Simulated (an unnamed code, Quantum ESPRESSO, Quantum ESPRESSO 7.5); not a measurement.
# Work function of W(110), 5 layers, one monolayer of Br on hollow sites

Wanted: work functions and the surface dipole of W(110), 5 layers, one monolayer of Br on hollow sites at several levels, with their cost.

Main program and level: Quantum ESPRESSO 7.5; plane-wave DFT, PBE, GBRV ultrasoft pseudopotentials (geometry and cross-check by the unnamed code with PAW datasets; geometry under PBE).

### 1. Set-up

The cell holds 6 atoms: 5 W and 1 Br. Cell: a = 2.737 Å, b = 2.737 Å, c = 27.938 Å, α = 90.0°, β = 90.0°, γ = 70.5°. It derives from W. Vacuum lies along c.

This run has no spin polarisation although its electron count is odd. A spin-polarised state was not tried and may lie lower.

### 2. Geometry from the unnamed code

The geometry comes first, from a plane-wave PAW code, so that the later runs on this slab share one structure.

File input.yaml:

```yaml
crystal:
  lattice:
    - [2.2344574285, -1.58, 0.0]
    - [2.2344574285, 1.58, 0.0]
    - [0.0, 0.0, 27.9378297142]
  atoms:
    - { symbol: W, position: [0.0, 0.0, 0.2970882164] }
    - { symbol: W, position: [0.5, 0.5, 0.3770678516] }
    - { symbol: W, position: [0.0, 0.0, 0.4570474868] }
    - { symbol: W, position: [0.5, 0.5, 0.537027122] }
    - { symbol: W, position: [0.0, 0.0, 0.6170067572] }
    - { symbol: Br, position: [0.34, 0.34, 0.7020403287] }
kpoints:
  mp_grid: { grid: [10, 10, 1] }
hamiltonian:
  xc: pbe
scf:
  occupations: { method: fermi_dirac, width: 0.1 }
  convergence: { dr2_threshold: 1.0e-08 }
efield:
  axis: 3
  dipole_correction: true
  ramp_position: 0.97
  ramp_width: 0.04
relax:
  f_tol: 0.01
  constraints: [{ sites: [0, 1, 2] }]
output:
  write_potential: true
  write_density: true
  volumetric_format: npy
```

Command:

```sh
$ dft run input.yaml --threads 4 --pin off --max-ram 8192MiB --backend cpu --events-out ev --progress --plain --runs-dir out
```

Numbers of over 12 decimals in the logs are rounded to 6 here.

Output:

```text
Engine: dft, aarch64-unknown-linux-gnu
Pseudopotentials: kind: paw
Pseudopotential: W, paw, valence charge 14, recommended cutoff 420 eV (normal), W.paw
Pseudopotential: Br, paw, valence charge 7, recommended cutoff 420 eV (normal), Br.paw
Functional definition: PBE
  parameter kappa = 0.804
  parameter beta = 0.066725
  exchange = pbe_x(kappa = kappa, mu = beta*pi^2/3)
  correlation = pbe_c(beta = beta)
Crystal: 6 atoms, lattice volume = 197.266 Å³
Basis set: ecut = 420 eV, 3911 PW (Γ), exchange–correlation on 40×40×384 points (8 copies of the dense FFT grid, shifted against one another)
Bands: 47, of which v1, the nominal top of the filled ones, is band 39 counted from 1 (38 counted from 0)
Symmetry: 2 space group operations
Space group: Cm (ITA 8), of the structure as read, at distance tolerance 5.8e-5 Å
k-points: 31 of 100 (time reversal used)
Non-local potential: W, projectors of the file, l = 0: 3, l = 1: 2, l = 2: 2, l = 3: 1
Non-local potential: Br, projectors of the file, l = 0: 2, l = 1: 2, l = 2: 2
PAW form: soft (Blöchl's): semilocal exchange-correlation on the pseudo side does not see the compensation charge
PAW one-centre angular grid: W, 590 points (default); XC on 64 Gauss nodes
PAW one-centre angular grid: Br, 110 points (default); XC on 64 Gauss nodes
Initial density: superposition of atomic densities (neutral atoms: chi_scale 0, normalization atom), corrected by the library's trained network
Initial wavefunctions: pseudopotential atomic-orbital guess
Functional: x = pbe(κ = 0.804, μ = 0.219515), c = pbe(β = 0.066725)
SCF iter   1: F=—  HF=-54704.225329 eV  |F-HF|=—  |Δ(HF+E_count)|=         —  Δρ=7.71e-3  dr2=2.00e0  ethr=1.77e-3  p=0.045 e·Å  D=4.12e-2 V/Å  ΔV_dip=-1.15 eV  dr2_dipole=1.37e0  V_vac-E_F(+/−)=3.87/5.02 eV  ⟨swp⟩=9.2  Hψ=7243  notcnv=0
efield: sawtooth ramp at fractional position 0.9700 (set: `efield.ramp_position`, or a place that a band, a saddle search or an elastic batch's reference lends), width 0.0400; the density the first Hamiltonian is built on has a dipole p = 0.045 e·Å; the dipole correction subtracts the counter field D = 4.12e-2 V/Å, which shifts the + side's vacuum level by -1.15 eV against the − side's; the planar-averaged density in the ramp window peaks in size at 1.7e-5 e/Å³
preconditioner: auto → LDOS  [metal: Δε(μ)=0.034 eV  Ē_g=5.911 eV  σ=0.100 eV  W_gap=0.08  n_scr=20 (ndim 8)  ℏωp=16.1 eV  f_vac=0.465  D(μ)=3.95/eV (n_scr^D=16)  β→1.0]
SCF iter   2: F=—  HF=-54704.189309 eV  |F-HF|=—  |Δ(HF+E_count)|=   3.60e-2  Δρ=3.17e-3  dr2=1.80e-1  ethr=1.77e-3  p=0.037 e·Å  D=3.43e-2 V/Å  ΔV_dip=-0.96 eV  dr2_dipole=1.49e-2  V_vac-E_F(+/−)=3.95/4.90 eV  ⟨swp⟩=1.7  Hψ=1754  notcnv=0
SCF iter   3: F=—  HF=-54704.179709 eV  |F-HF|=—  |Δ(HF+E_count)|=   9.60e-3  Δρ=5.96e-4  dr2=1.04e-2  ethr=2.34e-4  p=0.039 e·Å  D=3.54e-2 V/Å  ΔV_dip=-0.99 eV  dr2_dipole=6.03e-3  V_vac-E_F(+/−)=3.93/4.92 eV  ⟨swp⟩=1.9  Hψ=1825  notcnv=0
SCF iter   4: F=—  HF=-54704.179423 eV  |F-HF|=—  |Δ(HF+E_count)|=   2.86e-4  Δρ=1.94e-4  dr2=2.49e-4  ethr=1.34e-5  p=0.039 e·Å  D=3.59e-2 V/Å  ΔV_dip=-1.00 eV  dr2_dipole=7.08e-5  V_vac-E_F(+/−)=3.91/4.92 eV  ⟨swp⟩=2.0  Hψ=1938  notcnv=0
SCF iter   5: F=—  HF=-54704.179395 eV  |F-HF|=—  |Δ(HF+E_count)|=   2.77e-5  Δρ=6.23e-5  dr2=2.99e-5  ethr=3.24e-7  p=0.039 e·Å  D=3.56e-2 V/Å  ΔV_dip=-0.99 eV  dr2_dipole=7.69e-6  V_vac-E_F(+/−)=3.92/4.92 eV  ⟨swp⟩=3.2  Hψ=2680  notcnv=0
SCF iter   6: F=—  HF=-54704.179375 eV  |F-HF|=—  |Δ(HF+E_count)|=   2.04e-5  Δρ=2.08e-5  dr2=1.98e-6  ethr=3.88e-8  p=0.039 e·Å  D=3.56e-2 V/Å  ΔV_dip=-1.00 eV  dr2_dipole=8.14e-8  V_vac-E_F(+/−)=3.92/4.92 eV  ⟨swp⟩=2.1  Hψ=2017  notcnv=0
SCF iter   7: F=—  HF=-54704.179631 eV  |F-HF|=—  |Δ(HF+E_count)|=   2.56e-4  Δρ=8.02e-6  dr2=2.55e-7  ethr=2.58e-9  p=0.039 e·Å  D=3.57e-2 V/Å  ΔV_dip=-1.00 eV  dr2_dipole=4.02e-8  V_vac-E_F(+/−)=3.92/4.92 eV  ⟨swp⟩=2.5  Hψ=2372  notcnv=0
SCF iter   8: F=—  HF=-54704.179632 eV  |F-HF|=—  |Δ(HF+E_count)|=   1.75e-7  Δρ=2.95e-6  dr2=2.45e-8  ethr=3.31e-10  p=0.039 e·Å  D=3.57e-2 V/Å  ΔV_dip=-1.00 eV  dr2_dipole=1.85e-9  V_vac-E_F(+/−)=3.92/4.92 eV  ⟨swp⟩=3.2  Hψ=2771  notcnv=0
SCF iter   9: F=-54704.179632 eV  HF=-54704.179632 eV  |F-HF|=4.11e-9  |Δ(HF+E_count)|=   4.26e-8  Δρ=8.33e-7  dr2=2.40e-9  ethr=1.30e-11  p=0.039 e·Å  D=3.57e-2 V/Å  ΔV_dip=-1.00 eV  dr2_dipole=1.22e-9  V_vac-E_F(+/−)=3.92/4.92 eV  ⟨swp⟩=11.7  Hψ=11412  notcnv=0
SCF 1 converged in 9 iterations: F = -54704.179632 eV  dr2 = 2.40e-9
  greatest PAW one-centre occupation: 1.000 electrons in one spin orbital (limit 2), on the W atom at site 0 (counted from 0), in its partial waves of l = 0
relax step   1: F+E_penalty+E_count = -54704.17963159 eV  Δ(F+E_penalty+E_count) = +0.000e0 eV  max|allowed force component| = 5.318e-1 eV/Å  Δτ_max = 0.0000 Å  (9 SCF iters, accepted)
Initial density: handed on by an earlier stage of this run
Initial wavefunctions: those handed on with the density
iter 1 solved again at ethr=7.17e-4 eV; its pass at ethr=3.10e-3 eV (dr2=5.52e-1 eV) is discarded
SCF iter   1: F=—  HF=-54704.211349 eV  |F-HF|=—  |Δ(HF+E_count)|=         —  Δρ=9.61e-3  dr2=6.08e-1  ethr=7.17e-4  p=0.039 e·Å  D=3.57e-2 V/Å  ΔV_dip=-1.00 eV  dr2_dipole=1.06e-1  V_vac-E_F(+/−)=3.95/4.94 eV  ⟨swp⟩=1.3  Hψ=6376  notcnv=0
efield: sawtooth ramp at fractional position 0.9700 (set: `efield.ramp_position`, or a place that a band, a saddle search or an elastic batch's reference lends), width 0.0400; the density the first Hamiltonian is built on has a dipole p = 0.039 e·Å; the dipole correction subtracts the counter field D = 3.57e-2 V/Å, which shifts the + side's vacuum level by -1.00 eV against the − side's; the planar-averaged density in the ramp window peaks in size at 4.1e-6 e/Å³
eigensolver tolerance schedule calibrated: the retry pair's looser diagonalisation under-reported the residual by θ = 0.09 (0.14/decade); ethr = c·dr2/N_el runs at the constant in force after the calibration composes with the one it found (an armed cap, an earlier calibration), c = 4.9e-2
preconditioner: auto → LDOS  [metal: Δε(μ)=0.028 eV  Ē_g=5.942 eV  σ=0.100 eV  W_gap=0.07  n_scr=20 (ndim 8)  ℏωp=16.1 eV  f_vac=0.469  D(μ)=4.13/eV (n_scr^D=16)  β→1.0]
SCF iter   2: F=—  HF=-54704.192950 eV  |F-HF|=—  |Δ(HF+E_count)|=   1.84e-2  Δρ=3.58e-3  dr2=9.42e-2  ethr=3.85e-4  p=0.052 e·Å  D=4.75e-2 V/Å  ΔV_dip=-1.33 eV  dr2_dipole=1.26e-3  V_vac-E_F(+/−)=3.59/4.92 eV  ⟨swp⟩=3.2  Hψ=2612  notcnv=0
[...]
SCF 3 converged in 9 iterations: F = -54704.244808 eV  dr2 = 1.25e-9
relax step   3: F+E_penalty+E_count = -54704.24480835 eV  Δ(F+E_penalty+E_count) = -6.518e-2 eV  max|allowed force component| = 1.634e-1 eV/Å  Δτ_max = 0.0948 Å  (9 SCF iters, accepted)
[... from here on, the SCF cycles and remarks between the steps are left out ...]
relax step   4: F+E_penalty+E_count = -54704.25124602 eV  Δ(F+E_penalty+E_count) = -6.438e-3 eV  max|allowed force component| = 9.594e-2 eV/Å  Δτ_max = 0.0972 Å  (8 SCF iters, accepted)
relax step   5: F+E_penalty+E_count = -54704.25456459 eV  Δ(F+E_penalty+E_count) = -3.319e-3 eV  max|allowed force component| = 9.677e-2 eV/Å  Δτ_max = 0.0496 Å  (7 SCF iters, accepted)
relax step   6: F+E_penalty+E_count = -54704.25878608 eV  Δ(F+E_penalty+E_count) = -4.221e-3 eV  max|allowed force component| = 1.128e-1 eV/Å  Δτ_max = 0.0457 Å  (7 SCF iters, accepted)
relax step   7: F+E_penalty+E_count = -54704.29384899 eV  Δ(F+E_penalty+E_count) = -3.506e-2 eV  max|allowed force component| = 2.312e-1 eV/Å  Δτ_max = 0.1632 Å  (8 SCF iters, accepted)
relax step   8: F+E_penalty+E_count = -54704.36892869 eV  Δ(F+E_penalty+E_count) = -7.508e-2 eV  max|allowed force component| = 3.681e-1 eV/Å  Δτ_max = 0.1924 Å  (8 SCF iters, accepted)
relax step   9: F+E_penalty+E_count = -54704.45361826 eV  Δ(F+E_penalty+E_count) = -8.469e-2 eV  max|allowed force component| = 3.728e-1 eV/Å  Δτ_max = 0.1999 Å  (8 SCF iters, accepted)
relax step  10: F+E_penalty+E_count = -54704.52603255 eV  Δ(F+E_penalty+E_count) = -7.241e-2 eV  max|allowed force component| = 2.806e-1 eV/Å  Δτ_max = 0.1954 Å  (8 SCF iters, accepted)
relax step  11: F+E_penalty+E_count = -54704.57318636 eV  Δ(F+E_penalty+E_count) = -4.715e-2 eV  max|allowed force component| = 1.900e-1 eV/Å  Δτ_max = 0.2000 Å  (7 SCF iters, accepted)
relax step  12: F+E_penalty+E_count = -54704.60115903 eV  Δ(F+E_penalty+E_count) = -2.797e-2 eV  max|allowed force component| = 1.013e-1 eV/Å  Δτ_max = 0.2000 Å  (8 SCF iters, accepted)
relax step  13: F+E_penalty+E_count = -54704.60966383 eV  Δ(F+E_penalty+E_count) = -8.505e-3 eV  max|allowed force component| = 4.152e-2 eV/Å  Δτ_max = 0.1907 Å  (7 SCF iters, accepted)
relax step  14: F+E_penalty+E_count = -54704.60998086 eV  Δ(F+E_penalty+E_count) = -3.170e-4 eV  max|allowed force component| = 1.102e-2 eV/Å  Δτ_max = 0.0174 Å  (7 SCF iters, accepted)
SCF iter   1: F=—  HF=-54704.609745 eV  |F-HF|=—  |Δ(HF+E_count)|=         —  Δρ=1.71e-4  dr2=2.99e-5  ethr=4.28e-7  p=0.036 e·Å  D=3.27e-2 V/Å  ΔV_dip=-0.91 eV  dr2_dipole=1.02e-6  V_vac-E_F(+/−)=4.01/4.93 eV  ⟨swp⟩=3.4  Hψ=2933  notcnv=0
efield: sawtooth ramp at fractional position 0.9700 (set: `efield.ramp_position`, or a place that a band, a saddle search or an elastic batch's reference lends), width 0.0400; the density the first Hamiltonian is built on has a dipole p = 0.036 e·Å; the dipole correction subtracts the counter field D = 3.27e-2 V/Å, which shifts the + side's vacuum level by -0.91 eV against the − side's; the planar-averaged density in the ramp window peaks in size at 2.0e-6 e/Å³
SCF iter   2: F=—  HF=-54704.609747 eV  |F-HF|=—  |Δ(HF+E_count)|=   1.61e-6  Δρ=4.37e-5  dr2=3.99e-6  ethr=3.88e-8  p=0.036 e·Å  D=3.27e-2 V/Å  ΔV_dip=-0.91 eV  dr2_dipole=2.80e-7  V_vac-E_F(+/−)=4.01/4.93 eV  ⟨swp⟩=2.8  Hψ=2727  notcnv=0
SCF iter   3: F=—  HF=-54704.609998 eV  |F-HF|=—  |Δ(HF+E_count)|=   2.51e-4  Δρ=1.20e-5  dr2=5.20e-7  ethr=5.19e-9  p=0.036 e·Å  D=3.27e-2 V/Å  ΔV_dip=-0.91 eV  dr2_dipole=1.23e-11  V_vac-E_F(+/−)=4.01/4.93 eV  ⟨swp⟩=2.7  Hψ=2751  notcnv=0
SCF iter   4: F=—  HF=-54704.609998 eV  |F-HF|=—  |Δ(HF+E_count)|=   7.81e-8  Δρ=3.93e-6  dr2=9.05e-8  ethr=6.75e-10  p=0.036 e·Å  D=3.27e-2 V/Å  ΔV_dip=-0.91 eV  dr2_dipole=1.82e-9  V_vac-E_F(+/−)=4.01/4.93 eV  ⟨swp⟩=2.9  Hψ=2739  notcnv=0
SCF iter   5: F=-54704.609998 eV  HF=-54704.609998 eV  |F-HF|=6.88e-9  |Δ(HF+E_count)|=   2.10e-9  Δρ=1.10e-6  dr2=2.12e-9  ethr=1.30e-11  p=0.036 e·Å  D=3.27e-2 V/Å  ΔV_dip=-0.91 eV  dr2_dipole=9.83e-11  V_vac-E_F(+/−)=4.01/4.93 eV  ⟨swp⟩=9.2  Hψ=11864  notcnv=0
SCF 15 converged in 5 iterations: F = -54704.609998 eV  dr2 = 2.12e-9
relax step  15: F+E_penalty+E_count = -54704.60999776 eV  Δ(F+E_penalty+E_count) = -1.690e-5 eV  max|allowed force component| = 1.129e-3 eV/Å  Δτ_max = 0.0039 Å  (5 SCF iters, accepted)
NSCF: frozen V_eff on 31 k-points
the band table was solved once a step of the walk had ended and its energy, with any forces and stress, was formed, with the checks that follow a solve (6655 applications of the Hamiltonian). They found nothing against the state; the energy, forces and stress were not computed again (output.eigenvalues in the input reference)
WARN: The input density's exchange-correlation potential varies sharply where the density is thin. Do not read a vacuum level from v_tot or v_xc, or from such a field of the output density. On a cell that repeats whose density bears no net charge and no dipole along the vacuum's axis use v_es (v_loc + v_h of the components); under efield.dipole_correction with no amplitude use v_es + v_field, which holds any external [...]
SCF converged after 5 iterations
Free energy (F): -54704.609998 eV
Harris-Foulkes:  -54704.609998 eV  (|F-HF|=6.88e-9)
Internal energy: -54704.476330 eV  (E = F + TS)
E sigma→0 (E₀):  -54704.543164 eV
Entropy (-TS):   -0.133668 eV (-22.278 meV/atom)
Fermi energy:    7.836152 eV
Dipole field:    D = 0.032688 V/Å  (p = 0.035635 e·Å, saw-weighted, corrected)
Work function:   Φ+ = 4.0119 eV   Φ− = 4.9251 eV
Levels:          The Fermi level and band energies are counted from a zero that moves with the ramp; work functions are not
--- Per-component energies (eV) ---
  E_band       = -1433.975775
  E_kinetic    = 2381.698572
  E_local      = -108874.263943  (includes V_loc(G=0)·N_el)
  E_nonlocal   = 75.412772
  E_hartree    = 53456.894973
  E_xc         = -1596.734182
  E_vxc        = -1294.492528  (∫ρ·V_xc dr)
  E_paw        = -45059.550140  (= ΣΔE_a)
  E_vpaw       = -636.790200  (= ΣTr[D̂ρ^β])
  E_aug_tail   = -0.000287  (compensation charges beyond the density's cutoff)
  E_efield     = 0.000582  (sawtooth field / dipole correction)
  E_vefield    = 0.668199  (∫n·V_field dr)
  E_ewald      = 44912.065322
  E_smearing   = -0.133668  (= −TS)
  E_closure    = 0.000000  (closes the sum)
  Σ components = -54704.609998   (vs F -54704.609998, Δ=0.00e0)
--- Forces (eV/Å), atoms counted from 1 ---
  atom   1  W     -0.00001123     0.00000000     0.34918352
  atom   2  W      0.00003049    -0.00000000    -0.64955875
  atom   3  W     -0.00061583     0.00000000     0.30034955
  atom   4  W      0.00112885    -0.00000000     0.00012231
  atom   5  W     -0.00077863     0.00000000    -0.00013165
  atom   6  Br     0.00024014    -0.00000000     0.00003413
  max |Σ_I F_I| component: 6.20e-6 eV/Å
--- Band table (eV; the first three rows and the last of 31) ---
  k-point 0: bands = [... 35 lower, 6.9602, 6.9885, 7.8511, 8.1026, 8.3865, 9.2170, 9.4388, 9.5783, ... 4 higher]
  k-point 1: bands = [... 35 lower, 6.6962, 7.0073, 7.4803, 7.5914, 8.3576, 8.7950, 9.1892, 9.3207, ... 4 higher]
  k-point 2: bands = [... 35 lower, 6.1247, 6.6224, 7.1480, 7.9167, 8.4729, 8.7047, 9.1936, 9.2695, ... 4 higher]
  k-point 30: bands = [... 35 lower, 7.5567, 8.3277, 8.5905, 8.6399, 9.4828, 9.5870, 9.7070, 10.3787, ... 4 higher]
--- Relaxed structure (15 steps of the walk, 14 accepted, 0 SCFs on fresh bases) ---
  F+E_penalty+E_count = -54704.60999776 eV   max|allowed force component| = 1.129e-3 eV/Å
  atoms:
    - { symbol: W, position: [0.0, 0.0, 0.2970882164] }
    - { symbol: W, position: [0.5, 0.5, 0.3770678516] }
    - { symbol: W, position: [0.0, 0.0, 0.457047] }
    - { symbol: W, position: [0.499961, 0.499961, 0.538111] }
    - { symbol: W, position: [-6.592211980681102e-6, -6.5922119806811e-6, 0.617797] }
    - { symbol: Br, position: [-7.949986609681995e-5, -7.949986609671315e-5, 0.711432] }
```

Wall time 78 s (4 threads of Arm Neoverse V2, shared host); peak memory 0.61 GiB.

Relaxation path:

| step | energy less that of the first step (eV) | largest force component (eV/Å) |
| --- | --- | --- |
| 1 | 0.0000 | 0.5318 |
| 2 | 0.0030 | 1.0337 |
| 3 | -0.0652 | 0.1634 |
| 4 | -0.0716 | 0.0959 |
| 5 | -0.0749 | 0.0968 |
| 6 | -0.0792 | 0.1128 |
| 7 | -0.1142 | 0.2312 |
| 8 | -0.1893 | 0.3681 |
| 9 | -0.2740 | 0.3728 |
| 10 | -0.3464 | 0.2806 |
| 11 | -0.3936 | 0.1900 |
| 12 | -0.4215 | 0.1013 |
| 13 | -0.4300 | 0.0415 |
| 14 | -0.4303 | 0.0110 |
| 15 | -0.4304 | 0.0011 |

Relaxation step 2 was tried and not accepted.

Forces are held to the 2 operations that the run works with; a distortion that breaks them can't arise in this run.

The atoms that moved most (Å):

| atom | dx | dy | dz | length |
| --- | --- | --- | --- | --- |
| Br6 | -1.520 | 0.000 | 0.262 | 1.542 |
| W4 | 0.000 | 0.000 | 0.030 | 0.030 |
| W5 | 0.000 | 0.000 | 0.022 | 0.022 |

The relaxed structure:

```cif
data_structure
_symmetry_space_group_name_H-M 'P 1'
_symmetry_Int_Tables_number 1
_cell_length_a 2.7366
_cell_length_b 2.7366
_cell_length_c 27.9378
_cell_angle_alpha 90.000
_cell_angle_beta 90.000
_cell_angle_gamma 70.529
_cell_volume 197.27
loop_
_atom_site_label
_atom_site_type_symbol
_atom_site_fract_x
_atom_site_fract_y
_atom_site_fract_z
_atom_site_occupancy
W1 W 0.00000 0.00000 0.29709 1
W2 W 0.50000 0.50000 0.37707 1
W3 W 0.00000 0.00000 0.45705 1
W4 W 0.49996 0.49996 0.53811 1
W5 W 0.99999 0.99999 0.61780 1
Br6 Br 0.99992 0.99992 0.71143 1
```

The relaxation lowers the energy by 72 meV an atom. Held were the atoms numbered 1, 2 and 3; the forces quoted are those on the free ones.

This step gave:

```
free energy                     : -54704.6100 eV
energy at zero smearing         : -54704.5432 eV
smearing term TS                : 0.1337 eV
Fermi energy                    : 7.836 eV
symmetry operations             : 2
work function of the upper face : 4.012 eV
work function of the lower face : 4.925 eV
dipole along the normal         : 0.03563 e·Å
```

(Part 1 of 6 ends here.)

[Logs are printed without paths, hosts, clocks, repeated set-up lines and the standing remarks that a program may print on its own settings, such as how far it seeks lower states.]

[Hosts, paths, dates, database ids (printed as entryN), source tags and the programs' standing remarks are cut or masked in the printed files.]

[Maps of the electrostatic potential energy from the unnamed code leave out the sawtooth potential of an applied field or a dipole correction, so their vacuum need not be flat; planar profiles and work functions include it.]
